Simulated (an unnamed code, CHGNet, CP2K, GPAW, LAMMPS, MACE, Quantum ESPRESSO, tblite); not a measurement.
# Running liquid Na(Cl,I) at 1300 K (64 atoms) with GPAW, part 2 of 2

Wanted: GPAW inputs and outputs for liquid Na(Cl,I) at 1300 K (64 atoms), checked against a plane-wave reference.

Program: GPAW 26.7.0; the method stands at each step. Banners, paths, timers and routine set-up lines are dropped from the logs unmarked, and long logs keep their key lines alone; longer cuts are marked.

So far. Step 3 (PBE, grid h 0.18 Å): Against the first run (11 %), the force difference from the reference is 5.0 % (13 SCF steps against 8). Step 4 (RPBE, LCAO dzp, h 0.2 Å): Against the first run (11 %), the force difference from the reference is 20 %; the model has changed, so this is no error of the program alone.

**5. PBE, LCAO sz(dzp), h 0.2 Å**

Method: Kohn-Sham DFT, PBE, PAW, atomic orbitals (sz(dzp)).

run.py reads:

```python
import numpy as np
from ase.io import read
from gpaw import GPAW, FermiDirac

atoms = read("structure.xyz")
atoms.calc = GPAW(
    mode="lcao",
    basis="sz(dzp)",
    h=0.2,
    xc="PBE",
    kpts={"size": (1, 1, 1), "gamma": True},
    occupations=FermiDirac(0.05),
    maxiter=200,
    symmetry={"point_group": False},
    txt="gpaw.txt",
)
energy = atoms.get_potential_energy(force_consistent=True)
forces = atoms.get_forces()
print(f"energy {energy:.6f} eV")
print("forces (eV/A)")
for i, (a, f) in enumerate(zip(atoms, forces)):
    print(f"{i:4d} {a.symbol:2s} {f[0]:10.5f} {f[1]:10.5f} {f[2]:10.5f}")
print(f"Fermi level {atoms.calc.get_fermi_level():.4f} eV")
for k in range(len(atoms.calc.get_ibz_k_points())):
    for s in range(atoms.calc.get_number_of_spins()):
        e = atoms.calc.get_eigenvalues(kpt=k, spin=s)
        n = np.searchsorted(e, atoms.calc.get_fermi_level())
        print(f"k {k} spin {s} levels about the Fermi level:", np.round(e[max(n - 6, 0):n], 4).tolist(), "|", np.round(e[n:n + 6], 4).tolist())
```

structure.xyz reads:

```xyz
64
Lattice="13.81440 0.00000 0.00000 0.00000 13.81440 0.00000 0.00000 0.00000 13.81440" Properties=species:S:1:pos:R:3 pbc="T T T"
[... 64 atom lines left out: the same atoms as in the first run ...]
```

On the command line:

```sh
$ OMP_NUM_THREADS=1 python run.py > output.txt
```

Output:

```text
energy -164.247438 eV
forces (eV/A)
   0 Na   -0.08033    0.08191    0.40076
   1 Na   -0.09045   -0.17389   -0.09372
   2 Na    0.26133   -0.24129   -0.40576
   3 Na    0.10651    0.56047   -0.65207
   4 Na    0.16189   -0.09215    0.09051
   5 Na   -0.19749    0.02277   -0.59485
   6 Na   -0.05288    0.32391   -0.10135
   7 Na   -0.76242    0.31544    0.03175
   8 Na    0.26542   -0.42021    0.55267
   9 Na    0.10510    0.22588    0.15929
  10 Na    0.06349    0.01407    0.44715
  11 Na    0.24664   -0.33678    0.09671
  12 Na   -0.10594   -0.16285   -0.36461
  13 Na    0.11734   -0.24348    0.19835
  14 Na   -0.33613    0.00336   -0.13945
  15 Na   -0.11423    0.49832    0.21378
  16 Na   -0.00467    0.42081   -0.18359
  17 Na    0.27525   -0.17723   -0.20424
  18 Na    0.00615   -0.39962   -0.02466
  19 Na   -0.30480    0.32147    0.01974
  20 Na   -0.23503   -0.44468   -0.41961
  21 Na    0.16229    0.34386    0.52042
  22 Na   -0.06940   -0.07053    0.65817
  23 Na    0.46692   -0.29044   -0.24192
[...]
56 I     0.18177    0.49445   -0.17192
  57 I     0.04081   -0.22384   -0.26006
  58 I     0.38102   -0.00837    0.21208
  59 I    -0.54210    0.41895   -0.44532
  60 I     0.17601   -0.02274    0.02185
  61 I     0.15924   -0.08463   -0.57485
  62 I     0.03148   -0.08856   -0.26753
  63 I     0.02094    0.33321   -0.08380
Fermi level 0.7042 eV
k 0 spin 0 levels about the Fermi level: [-0.7978, -0.6216, -0.522, -0.5004, -0.3849, -0.1247] | [1.5328, 2.3847, 2.6965, 2.7905, 2.9959, 3.0361]
```

gpaw.txt:

```text
Input parameters:
  mode=LCAO(),
  basis={'default': 'sz(dzp)'},
  h=0.2,
  kpts=MonkhorstPack(size=(1, 1, 1), gamma=True),
  maxiter=200,
  occupations=Occupations(name='fermi-dirac', width=0.05, fixmagmom=False),
  symmetry=Symmetry(point_group=False),
  xc=XC(name='PBE')
Unit cell  # Å
| periodic |         x |         y |         z |   lengths |    angles |
[... lines left out ...]
  Fermi-Dirac:
[... lines left out ...]
convergence criteria:
- Maximum [total energy] change in last 3 cyles: 0.0005 eV / valence electron
[... lines left out ...]
Converged in 8 steps
[... lines left out ...]
  Free energy:    -164.247438
  Extrapolated:   -164.247438
dipole moment: (131.325700, -81.195739, 70.832875)  # |e|*Ang
Fermi level: 0.704
Eigenvalues  # (at kpt = [0.000, 0.000, 0.000])
| band index |      eig [eV] | occ [0-2] |
|------------|---------------|-----------|
|          0 |       -25.332 |     2.000 |
|        ... |               |           |
|        216 |        -0.894 |     2.000 |
|        217 |        -0.807 |     2.000 |
[...]
|        231 |         3.283 |     0.000 |
|        ... |               |           |
|        272 |         6.085 |     0.000 |
Gap: 1.657 eV
Transition (v -> c):
  (s=0, k=0, n=223, [0.00, 0.00, 0.00]) -> (s=0, k=0, n=224, [0.00, 0.00, 0.00])
No difference between direct/indirect transitions
```

Compared with the plane-wave run:

```
r.m.s. force component                           : 0.2971 eV/Å
r.m.s. difference of force components            : 65.03 meV/Å
longest difference of force vectors              : 238.8 meV/Å
force difference over r.m.s. force               : 26.44 %
slope of forces against the reference's          : 1.194
correlation of force components                  : 0.9889
gap (highest filled to lowest empty level) : 1.657 eV
gap difference                                   : -0.3209 eV
```

This is a coarse setting, run to see what it loses.

Against the first run (11 %), the force difference from the reference is 26 %, with 352 basis functions against 960: the smaller basis costs accuracy.

**6. The ladder**

Differences are against the plane-wave reference, forces as r.m.s. over components; share is that over the reference's r.m.s. force, slope the least-squares factor from reference forces to these. Total energies of different programs have different zeros and aren't compared.

```csv
run,"Δ force, r.m.s. (meV/Å)",share (%),slope,Δ gap (eV)
reference,-,-,-,-
"GPAW PBE, LCAO dzp, h 0.2 Å",26.7,10.8,1.078,-0.0976
"GPAW PBE, grid h 0.18 Å",12.2,4.97,0.988,0.0074
"GPAW RPBE, LCAO dzp, h 0.2 Å",48.0,19.5,1.128,-0.0086
"GPAW PBE, LCAO sz(dzp), h 0.2 Å (coarse)",65.0,26.4,1.194,-0.321
```

Rows marked coarse were listed beforehand as settings not expected to be converged; some can still land near the reference.

**7. Outcome**

- nearest in forces: GPAW PBE, grid h 0.18 Å, 5.0 %

In words: PBE on plane waves or a grid with other potentials, cutoffs or grids, coarse settings apart, differs from the reference by 5.0 % (GPAW PBE, grid h 0.18 Å) of the r.m.s. force; this holds the reference's own error, so differences of a few per cent don't tell which side is nearer the exact PBE result. The PBE run in local orbitals, coarse settings apart, differs by 11 % (GPAW PBE, LCAO dzp, h 0.2 Å); basis, grid and potentials can all enter. Rows with another functional or a dispersion term differ by 20 % (GPAW RPBE, LCAO dzp, h 0.2 Å), which mixes the change of model with differences of basis and potentials. Runs with settings chosen to be coarse differ by 26 % (GPAW PBE, LCAO sz(dzp), h 0.2 Å), their programs' other errors included. GPAW PBE, LCAO sz(dzp), h 0.2 Å stiffens the forces by a factor of 1.19 while following their directions (correlation 0.989); the slopes of the 4 GPAW runs lie between 0.99 and 1.19. At the same functional, gaps differ from the reference's 1.98 eV by between -0.32 and +0.01 eV. The potentials hold different valence shells: 512 electrons in the reference, 448 in GPAW; this bears on differences. The frame stands for 1300 K, but pressures are static and levels are smeared at 580 K. The network of bonds at the start is that of the classical potential that made the cell, and needn't be the one that DFT or experiment would give. The ion parameters were fitted for water, not for melts, so the starting structure of this cell may lie well off the real melt's. The electronic-structure runs sample only Γ, in a cell whose shortest periodic width is 14 Å. Spin–orbit coupling is left out, which matters for the levels of the heavy elements.

[Also dropped from logs without a mark: logging warnings of Python, and SIESTA's first energy breakdown and zero terms.]

[Logs are printed without paths, hosts, clocks, repeated set-up lines and the standing remarks that a program may print on its own settings, such as how far it seeks lower states.]

[Hosts, paths, dates, database ids (printed as entryN), source tags and the programs' standing remarks are cut or masked in the printed files.]

[This study's Quantum ESPRESSO runs used version 7.5.]
